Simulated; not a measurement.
# 5-layer blue phosphorene (AB) in a perpendicular field, part 2 of 3

What dipole does a perpendicular field induce in the 5-layer blue phosphorene (AB)? A positive field points along +c.

Plane-wave DFT, PBEsol-D3(BJ), built-in PAW (set soft_1); PAW set soft_1.

So far. Step 2 (Relaxing the slab): The lattice constant a goes from 3.280 to 3.295 Å.

## 3. Atoms held, field 0

A sawtooth potential applies the field, turning back in the middle of the vacuum. With the dipole correction the typed value is the field outside the slab. The induced dipole is small, so the SCF threshold is tight.

The cell differs from the one that the last finished run ended in (c 69.000 → 34.509 Å).

input.yaml reads:

```yaml
crystal:
  lattice:
    - [3.2953806869, 0.0, 0.0]
    - [-1.6476903434, 2.85388339, 0.0]
    - [0.0, 0.0, 34.5091023068]
  atoms:
    - { symbol: P, position: [0.6666666667, 0.3333333333, 0.2608007569] }
    - { symbol: P, position: [0.3333333333, 0.6666666667, 0.2951914363] }
    - { symbol: P, position: [0.0, 0.0, 0.3463267017] }
    - { symbol: P, position: [0.6666666667, 0.3333333333, 0.3807282212] }
    - { symbol: P, position: [0.6666666667, 0.3333333333, 0.4809063009] }
    - { symbol: P, position: [0.3333333333, 0.6666666667, 0.5153466288] }
    - { symbol: P, position: [0.0, 0.0, 0.5666810795] }
    - { symbol: P, position: [0.6666666667, 0.3333333333, 0.6011338188] }
    - { symbol: P, position: [0.6666666667, 0.3333333333, 0.7035847947] }
    - { symbol: P, position: [0.3333333333, 0.6666666667, 0.7391992431] }
kpoints:
  mp_grid: { grid: [18, 18, 1] }
  band_path:
    path: [[0, 0, 0], [0.5, 0, 0], [0.33333333, 0.33333333, 0], [0, 0, 0]]
    npoints: 16
hamiltonian:
  xc: pbesol
  dispersion: d3bj
  pseudopotentials: { kind: paw, paw: { folder: soft_1 }, xc_functional: pbe }
scf:
  occupations: { method: fermi_dirac, width: 0.05 }
  convergence: { dr2_threshold: 1.0e-10 }
efield:
  axis: 3
  dipole_correction: true
  ramp_position: 0.97
  ramp_width: 0.06
  amplitude: 0
output:
  dos: { projected: true, e_range: [-6, 5] }
  bader: true
  write_potential: true
  write_density: true
  volumetric_format: npy
  elf: true
```

On the command line:

```bash
$ dft run input.yaml --threads 4 --pin off --max-ram 6144MiB --backend cpu --events-out ev --progress --plain --runs-dir out
```

Numbers of over 12 decimals in the logs are rounded to 6 here.

The log of the run:

```text
[...]
Crystal: 10 atoms, lattice volume = 324.545 Å³
Basis set: ecut = 420 eV, 6427 PW (Γ)
Bands: 35, of which v1, the nominal top of the filled ones, is band 25 counted from 1 (24 counted from 0)
Symmetry: 6 space group operations
[...]
k-points: 37 of 324 (time reversal used)
[...]
SCF iter   1: F=—  HF=-7403.336425 eV  |F-HF|=—  |Δ(HF+E_count)|=         —  Δρ=2.77e-2  dr2=1.83e0  ethr=3.10e-3  p=0.000 e·Å  D=1.51e-8 V/Å  ΔV_dip=-0.00 eV  dr2_dipole=1.18e-3  V_vac-E_F(+/−)=5.10/5.10 eV  ⟨swp⟩=12.3  Hψ=9794  notcnv=0  defer=4
efield: sawtooth ramp at fractional position 0.9700 (set: `efield.ramp_position`, or a place that a band, a saddle search or an elastic batch's reference lends), width 0.0600; the density the first Hamiltonian is built on has a dipole p = 0.000 e·Å; the dipole correction subtracts the counter field D = 1.51e-8 V/Å, which shifts the + side's vacuum level by -0.00 eV against the − side's; the planar-averaged density in the ramp window peaks in size at 2.0e-7 e/Å³
[...]
SCF iter   2: F=—  HF=-7402.908857 eV  |F-HF|=—  |Δ(HF+E_count)|=   4.28e-1  Δρ=5.74e-3  dr2=4.96e-1  ethr=3.10e-3  p=-0.035 e·Å  D=-1.97e-2 V/Å  ΔV_dip=0.68 eV  dr2_dipole=1.25e-2  V_vac-E_F(+/−)=4.39/3.70 eV  ⟨swp⟩=3.9  Hψ=3095  notcnv=0  defer=69
[...]
SCF iter  15: F=-7402.809988 eV  HF=-7402.809988 eV  |F-HF|=1.55e-11  |Δ(HF+E_count)|=  2.73e-11  Δρ=3.24e-8  dr2=3.82e-12  ethr=1.00e-12  p=-0.016 e·Å  D=-8.79e-3 V/Å  ΔV_dip=0.30 eV  dr2_dipole=2.94e-13  V_vac-E_F(+/−)=4.61/4.30 eV  ⟨swp⟩=11.7  Hψ=3856  notcnv=0
SCF 1 converged in 15 iterations: F = -7402.809988 eV  dr2 = 3.82e-12
[...]
NSCF: frozen V_eff on 49 k-points
efield: sawtooth ramp at fractional position 0.9700 (kept from the solve that this one continues, or follows in the run), width 0.0600; the density the first Hamiltonian is built on has a dipole p = -0.016 e·Å; the dipole correction subtracts the counter field D = -8.79e-3 V/Å, which shifts the + side's vacuum level by +0.30 eV against the − side's; the planar-averaged density in the ramp window peaks in size at 2.5e-8 e/Å³
WARN: The output density's exchange-correlation potential varies sharply where the density is thin. Do not read a vacuum level from v_tot or v_xc, or from such a field of the output density. On a cell that repeats whose density bears no net charge and no dipole along the vacuum's axis use v_es (v_loc + v_h of the components); under efield.dipole_correction with no amplitude use v_es + v_field, which holds any externa [...]
SCF converged after 15 iterations
Free energy (F): -7402.809988 eV
[...]
Internal energy: -7402.800081 eV  (E = F + TS)
E sigma→0 (E₀):  -7402.805035 eV
Entropy (-TS):   -0.009907 eV (-0.991 meV/atom)
Fermi energy:    2.775814 eV
Dipole field:    D = -0.008788 V/Å  (p = -0.015761 e·Å, saw-weighted, corrected)
Work function:   Φ+ = 4.6061 eV   Φ− = 4.3028 eV
Levels:          The Fermi level and band energies are counted from a zero that moves with the ramp; work functions are not
[...]
--- Band table (eV; the first three rows and the last of 37) ---
  k-point 0: bands = [... 21 lower, 0.9229, 1.2961, 3.4254, 3.4254, 3.4956, 3.4956, 3.7307, 4.0588, ... 6 higher]
  k-point 1: bands = [... 21 lower, 0.8081, 1.3264, 3.1142, 3.1981, 3.5551, 3.6260, 4.0837, 4.3941, ... 6 higher]
  k-point 2: bands = [... 21 lower, 0.6205, 1.3847, 2.4538, 2.5350, 3.8916, 3.9647, 4.3978, 4.5234, ... 6 higher]
  k-point 36: bands = [... 21 lower, -0.7558, -0.5633, -0.1193, 0.4881, 3.2108, 4.0319, 4.0756, 4.5366, ... 6 higher]
--- Bader charges: 10 sites ---
  site symbol  charge [e]  shift [e]
     0      P     -0.0288     0.0004
     1      P      0.0279     0.0004
     2      P      0.0294     0.0004
     3      P     -0.0267     0.0004
     4      P     -0.0305     0.0004
     5      P      0.0291     0.0004
     6      P      0.0269     0.0004
     7      P     -0.0205     0.0004
     8      P     -0.0079     0.0000
     9      P      0.0010     0.0000
  estimated error of the sums over rays = 4.1e-4 e
```

It took 50 s on 4 threads of Arm Neoverse V1, shared host; peak memory 0.83 GiB; 3.3 min of CPU time.

In the SCF lines HF is the Harris–Foulkes energy and dr2 the Hartree energy of the density residual, in eV; the loop may stop once dr2 is under the threshold and the program's other checks hold. Hψ counts applications of the Hamiltonian.

Numbers from this step:

```yaml
energy_at_zero_smearing: -7402.8050 eV
work_function_upper_face: 4.606 eV
work_function_lower_face: 4.303 eV
dipole_along_the_normal: -0.01576 e·Å
step_between_the_vacuum_levels: 0.3032 eV
```

Running mean over a fixed 2.7 Å (it still follows the layers) of the planar mean; the ramp of the sawtooth is left out. Table of electron's electrostatic potential energy less the Fermi level by z:

z (Å), electron's electrostatic potential energy less the Fermi level (eV) and a bar from the least value:
```
        4       4.30 #############################
        5       4.30 #############################
        6       4.25 #############################
        7       3.32 ###########################
        8      -1.75 ################
        9      -7.44 ####
       10      -9.25 
       11      -8.98 #
       12      -9.14 #
       13      -8.13 ###
       14      -2.73 ##############
       15       0.22 #####################
       16      -4.12 ###########
       17      -9.03 #
       18      -8.89 #
       19      -8.86 #
       20      -9.38 
       21      -5.99 #######
       22      -0.59 ###################
       23      -0.44 ###################
       24      -5.61 ########
       25      -8.92 #
       26      -4.34 ###########
       27       1.35 #######################
       28       4.35 #############################
       29       4.59 ##############################
       30       4.61 ##############################
       31       4.61 ##############################
```

The density of states has structure finer than the step of the table below, so its rows give means over 0.25 eV, whole bins alone (the curve runs from -6 to 1.94 eV). Peaks (eV: height): -4.130: 8.09, -3.490: 7.57, -2.970: 7.70, -2.660: 7.56, 0.560: 8.91, 0.840: 8.10, 1.720: 9.73.

Density of states against energy, zero at the Fermi level; means over each step:

```csv
energy (eV),density of states (states/eV a cell)
-5.75,5.08
-5.50,5.67
-5.25,5.15
-5.00,4.81
-4.75,5.43
-4.50,5.39
-4.25,7.12
-4.00,6.28
-3.75,5.52
-3.50,5.69
-3.25,4.90
-3.00,5.18
-2.75,5.37
-2.50,4.05
-2.25,4.15
-2.00,4.91
-1.75,3.99
-1.50,3.50
-1.25,2.82
-1.00,1.23
-0.75,0.623
-0.50,0.556
-0.25,0.458
0.00,1.21
0.25,2.86
0.50,5.49
0.75,6.32
1.00,6.52
1.25,6.32
1.50,6.31
1.75,7.49
```

Projected DOS per atom over height of the atomic layer and energy from the Fermi level. Layers: P P P P P P P P P P from below.

Values in states/eV, 22 rows by 10 columns, each cell a mean:
```
0.66 0.47 0.48 0.67 0.68 0.49 0.47 0.67 0.56 0.56
0.58 0.45 0.42 0.55 0.52 0.42 0.42 0.53 0.64 0.63
0.59 0.51 0.48 0.58 0.57 0.49 0.49 0.57 0.49 0.50
0.67 0.56 0.54 0.66 0.60 0.49 0.53 0.63 0.49 0.50
0.38 0.29 0.36 0.42 0.39 0.33 0.29 0.37 0.38 0.40
0.14 0.11 0.12 0.15 0.15 0.12 0.11 0.14 0.04 0.04
0.06 0.05 0.05 0.06 0.06 0.05 0.05 0.06 0.00 0.00
0.07 0.06 0.06 0.07 0.08 0.06 0.07 0.08 0.01 0.01
0.13 0.10 0.11 0.16 0.22 0.13 0.15 0.23 0.18 0.17
0.30 0.21 0.20 0.36 0.44 0.26 0.22 0.42 0.53 0.52
0.53 0.31 0.30 0.55 0.43 0.28 0.27 0.43 0.44 0.44
0.52 0.30 0.28 0.54 0.49 0.25 0.29 0.43 0.68 0.68
0.52 0.29 0.31 0.43 0.59 0.35 0.36 0.54 0.68 0.66
0.70 0.38 0.38 0.59 0.55 0.36 0.37 0.58 0.44 0.51
0.71 0.39 0.40 0.59 0.59 0.40 0.39 0.69 0.38 0.51
0.73 0.43 0.43 0.63 0.65 0.45 0.44 0.76 0.38 0.43
0.69 0.49 0.48 0.71 0.73 0.50 0.50 0.70 0.72 0.72
0.70 0.50 0.51 0.70 0.68 0.51 0.50 0.70 0.64 0.62
0.54 0.49 0.47 0.64 0.60 0.47 0.48 0.53 0.60 0.57
0.43 0.48 0.47 0.47 0.47 0.49 0.50 0.44 0.51 0.48
0.45 0.49 0.50 0.48 0.48 0.49 0.49 0.48 0.85 0.79
0.43 0.42 0.43 0.44 0.39 0.38 0.37 0.40 0.57 0.54
```
Columns: height of the atomic layer (Å) from 9 to 25.5 (not evenly spaced); rows upwards: energy from the Fermi level (eV) from -5.96 to 1.96.

Electronic bands along the path, in eV, zero at the Fermi level:

```
  point  band 22  band 23  band 24  band 25  band 26  band 27  band 28  band 29
      Γ    -1.85    -1.48     0.65     0.65     0.72     0.72     0.95     1.28
halfway    -2.44    -2.07    -1.71    -1.21     0.49     0.78     0.90     1.81
      M    -3.23    -2.83    -2.21    -1.99    -0.08    -0.01     0.20     0.64
halfway    -2.99    -2.56    -2.14    -1.92     0.24     0.58     1.26     1.37
      K    -3.53    -3.34    -2.90    -2.29     0.43     1.26     1.30     1.76
halfway    -1.98    -1.40    -1.19    -1.12     0.31     0.66     1.81     2.38
      Γ    -1.85    -1.48     0.65     0.65     0.72     0.72     0.95     1.28
```

Valence density in the ca plane at fractional y = 0.333, with atoms of P within 0.2 Å of it. It is the smooth field of the valence electrons, not physical close to the nuclei.

Values in e/Å³, 5 rows by 16 columns, each cell a mean:
```
0.08 0.34 0.60 0.34 0.15 0.41 0.59 0.26 0.09 0.47 0.57 0.22 0.04 0.00 0.00 0.00
0.13 0.51 0.36 0.33 0.09 0.41 0.36 0.43 0.14 0.54 0.42 0.17 0.02 0.00 0.00 0.00
0.08 0.35 0.60 0.34 0.14 0.41 0.59 0.27 0.09 0.48 0.57 0.22 0.04 0.00 0.00 0.00
0.03 0.10 0.30 0.39 0.32 0.39 0.27 0.07 0.03 0.15 0.35 0.32 0.08 0.01 0.00 0.00
0.03 0.09 0.29 0.39 0.33 0.40 0.25 0.07 0.03 0.14 0.34 0.32 0.08 0.01 0.00 0.00
```
Columns run along c (16.0 Å, from fractional 0.42 to 0.88 of the cell), rows up along a (3.3 Å). Atoms in or near the plane, at fractional coordinates: P at (0.48, 0.67), P at (0.60, 0.67), P at (0.70, 0.67).

ELF in the ca plane at fractional y = 0.333, with atoms of P within 0.2 Å of it. It is the smooth field of the valence electrons, not physical close to the nuclei.

Values, 5 rows by 16 columns, each cell a mean:
```
0.29 0.82 0.64 0.49 0.17 0.57 0.66 0.75 0.34 0.80 0.66 0.41 0.14 0.02 0.00 0.00
0.41 0.87 0.13 0.40 0.07 0.45 0.16 0.86 0.45 0.64 0.27 0.24 0.02 0.00 0.00 0.00
0.29 0.82 0.63 0.49 0.16 0.56 0.64 0.75 0.35 0.80 0.65 0.41 0.15 0.02 0.00 0.00
0.07 0.29 0.50 0.58 0.50 0.59 0.46 0.24 0.08 0.36 0.56 0.66 0.56 0.11 0.01 0.00
0.06 0.26 0.48 0.58 0.52 0.59 0.44 0.22 0.07 0.33 0.55 0.67 0.58 0.12 0.01 0.00
```
Columns run along c (16.0 Å, from fractional 0.42 to 0.88 of the cell), rows up along a (3.3 Å). Atoms in or near the plane, at fractional coordinates: P at (0.48, 0.67), P at (0.60, 0.67), P at (0.70, 0.67).

Electrostatic potential energy in the ca plane at fractional y = 0.333, with atoms of P within 0.2 Å of it. With pseudopotentials it is smooth inside the atoms' cores, unlike the true potential.

Values in eV, 5 rows by 16 columns, each cell a mean:
```
  6  -5 -25  -1   3  -3 -26   0   6 -14 -18   2   6   7   7   7
  5 -17 -46  -4   5 -11 -47  -9   5 -31 -37   3   6   7   7   7
  6  -5 -26  -1   4  -4 -27  -1   6 -15 -19   2   6   7   7   7
  6   5   0  -4   0  -3   1   5   6   3  -1  -3   5   7   7   7
  6   5   1  -4   0  -4   1   5   6   4   0  -3   5   7   7   7
```
Columns run along c (16.0 Å, from fractional 0.42 to 0.88 of the cell; values clipped at the 3rd and 97th percentile), rows up along a (3.3 Å). Atoms in or near the plane, at fractional coordinates: P at (0.48, 0.67), P at (0.60, 0.67), P at (0.70, 0.67).

The work function of the upper face is 4.61 eV.

## 4. Atoms held, field 0.1 V/Å

Changes to input.yaml since step 3:

```diff
@@ -31,8 +31,6 @@
   dipole_correction: true
-  ramp_position: 0.97
-  ramp_width: 0.06
-  amplitude: 0
+  ramp_position: 0.9644
+  ramp_width: 0.0713
+  amplitude: 0.1
 output:
-  dos: { projected: true, e_range: [-6, 5] }
-  bader: true
   write_potential: true
@@ -40,2 +38 @@
   volumetric_format: npy
-  elf: true
```

The log of the run:

```text
[...]
Crystal: 10 atoms, lattice volume = 324.545 Å³
Basis set: ecut = 420 eV, 6427 PW (Γ)
Bands: 35, of which v1, the nominal top of the filled ones, is band 25 counted from 1 (24 counted from 0)
Symmetry: 6 space group operations
[...]
k-points: 37 of 324 (time reversal used)
[...]
k-point 0: bands = [... 21 lower, 0.9497, 1.3139, 3.4089, 3.4089, 3.4883, 3.4883, 3.7145, 4.0480, ... 6 higher]
  k-point 1: bands = [... 21 lower, 0.8348, 1.3443, 3.0980, 3.1904, 3.5386, 3.6187, 4.0669, 4.3836, ... 6 higher]
  k-point 2: bands = [... 21 lower, 0.6163, 1.4030, 2.4373, 2.5278, 3.8753, 3.9572, 4.4236, 4.5078, ... 6 higher]
  k-point 36: bands = [... 21 lower, -0.7394, -0.5285, -0.1282, 0.4792, 3.2405, 4.0198, 4.0624, 4.5242, ... 6 higher]
[key lines of the parts left out:]
SCF converged after 14 iterations
Free energy (F): -7402.813225 eV
Fermi energy:    2.766911 eV
Dipole field:    D = 0.044835 V/Å  (p = 0.080414 e·Å, saw-weighted, corrected)
```

It took 26 s on 4 threads; peak memory 0.8 GiB.

The dipole is 0.0804 e·Å, 0.0962 e·Å from its value without field.

## 5. Single point, field -0.1 V/Å

Changes to input.yaml since step 4:

```diff
@@ -33,3 +33,3 @@
   ramp_width: 0.0713
-  amplitude: 0.1
+  amplitude: -0.1
 output:
```

The log of the run:

```text
[...]
Crystal: 10 atoms, lattice volume = 324.545 Å³
Basis set: ecut = 420 eV, 6427 PW (Γ)
Bands: 35, of which v1, the nominal top of the filled ones, is band 25 counted from 1 (24 counted from 0)
Symmetry: 6 space group operations
[...]
k-points: 37 of 324 (time reversal used)
[...]
k-point 0: bands = [... 21 lower, 0.9009, 1.2801, 3.4381, 3.4381, 3.4998, 3.4998, 3.7431, 4.0665, ... 6 higher]
  k-point 1: bands = [... 21 lower, 0.7861, 1.3103, 3.1267, 3.2027, 3.5678, 3.6302, 4.0964, 4.4015, ... 6 higher]
  k-point 2: bands = [... 21 lower, 0.6228, 1.3682, 2.4665, 2.5392, 3.9042, 3.9691, 4.3756, 4.5357, ... 6 higher]
  k-point 36: bands = [... 21 lower, -0.7707, -0.5937, -0.1121, 0.4948, 3.1848, 4.0405, 4.0854, 4.5461, ... 6 higher]
[key lines of the parts left out:]
SCF converged after 14 iterations
Free energy (F): -7402.816391 eV
Fermi energy:    2.780902 eV
Dipole field:    D = -0.062652 V/Å  (p = -0.112370 e·Å, saw-weighted, corrected)
```

Wall time 25 s (4 threads); peak memory 0.8 GiB.

The dipole is -0.112 e·Å, -0.0966 e·Å from its value without field.

## 6. Atoms held, field 0.5 V/Å

Changes to input.yaml since step 5:

```diff
@@ -31,5 +31,5 @@
   dipole_correction: true
-  ramp_position: 0.9644
-  ramp_width: 0.0713
-  amplitude: -0.1
+  ramp_position: 0.917
+  ramp_width: 0.166
+  amplitude: 0.5
 output:
```

The log of the run:

```text
[...]
Crystal: 10 atoms, lattice volume = 324.545 Å³
Basis set: ecut = 420 eV, 6427 PW (Γ)
Bands: 35, of which v1, the nominal top of the filled ones, is band 25 counted from 1 (24 counted from 0)
Symmetry: 6 space group operations
[...]
k-points: 37 of 324 (time reversal used)
[...]
k-point 0: bands = [... 21 lower, 1.1271, 1.4224, 3.2945, 3.2945, 3.4193, 3.4193, 3.5976, 3.9638, ... 6 higher]
  k-point 1: bands = [... 21 lower, 1.0122, 1.4536, 2.9842, 3.1208, 3.4242, 3.5497, 3.9450, 4.3014, ... 6 higher]
  k-point 2: bands = [... 21 lower, 0.7215, 1.5148, 2.3230, 2.4607, 3.7610, 3.8880, 4.3745, 4.5809, ... 6 higher]
  k-point 36: bands = [... 21 lower, -0.6650, -0.3232, -0.1747, 0.4201, 3.4117, 3.9266, 3.9685, 4.4381, ... 6 higher]
[key lines of the parts left out:]
SCF converged after 18 iterations
Free energy (F): -7402.921469 eV
Fermi energy:    2.680912 eV
Dipole field:    D = 0.256123 V/Å  (p = 0.459369 e·Å, saw-weighted, corrected)
```

Wall time 29 s (4 threads); peak memory 0.8 GiB; 1.9 min of CPU time.

The dipole is 0.459 e·Å, 0.475 e·Å from its value without field.

## 7. Atoms held, field -0.3 V/Å

Changes to input.yaml since step 6:

```diff
@@ -31,6 +31,8 @@
   dipole_correction: true
-  ramp_position: 0.917
-  ramp_width: 0.166
-  amplitude: 0.5
+  ramp_position: 0.9623
+  ramp_width: 0.0754
+  amplitude: -0.3
 output:
+  dos: { projected: true, e_range: [-6, 5] }
+  bader: true
   write_potential: true
@@ -38 +40,2 @@
   volumetric_format: npy
+  elf: true
```

The log of the run:

```text
[...]
Crystal: 10 atoms, lattice volume = 324.545 Å³
Basis set: ecut = 420 eV, 6427 PW (Γ)
Bands: 35, of which v1, the nominal top of the filled ones, is band 25 counted from 1 (24 counted from 0)
Symmetry: 6 space group operations
[...]
k-points: 37 of 324 (time reversal used)
[...]
--- Bader charges: 10 sites ---
  site symbol  charge [e]  shift [e]
     0      P     -0.0116     0.0004
     1      P      0.0253     0.0004
     2      P      0.0312     0.0004
     3      P     -0.0283     0.0004
     4      P     -0.0293     0.0004
     5      P      0.0285     0.0004
     6      P      0.0274     0.0004
     7      P     -0.0231     0.0004
     8      P     -0.0038     0.0000
     9      P     -0.0164     0.0000
  estimated error of the sums over rays = 4.1e-4 e
[key lines of the parts left out:]
SCF converged after 13 iterations
Free energy (F): -7402.858254 eV
Fermi energy:    2.782916 eV
Dipole field:    D = -0.170843 V/Å  (p = -0.306416 e·Å, saw-weighted, corrected)
```

It took 50 s on 4 threads; peak memory 0.81 GiB.

The dipole is -0.306 e·Å, -0.291 e·Å from its value without field.

[end of part 2 of 3]

[Logs are printed without paths, hosts, clocks, repeated set-up lines and the standing remarks that a program may print on its own settings, such as how far it seeks lower states.]

[Hosts, paths, dates, database ids (printed as entryN), source tags and the programs' standing remarks are cut or masked in the printed files.]

[Maps of the electrostatic potential energy from the program leave out the sawtooth potential of an applied field or a dipole correction, so their vacuum need not be flat; planar profiles and work functions include it.]

[The density of states shown here was stored with 400 of the rows of the run's finer table, so its peaks can read low, often by over a quarter, or be missed, and its means over a window can be off by a tenth or more.]
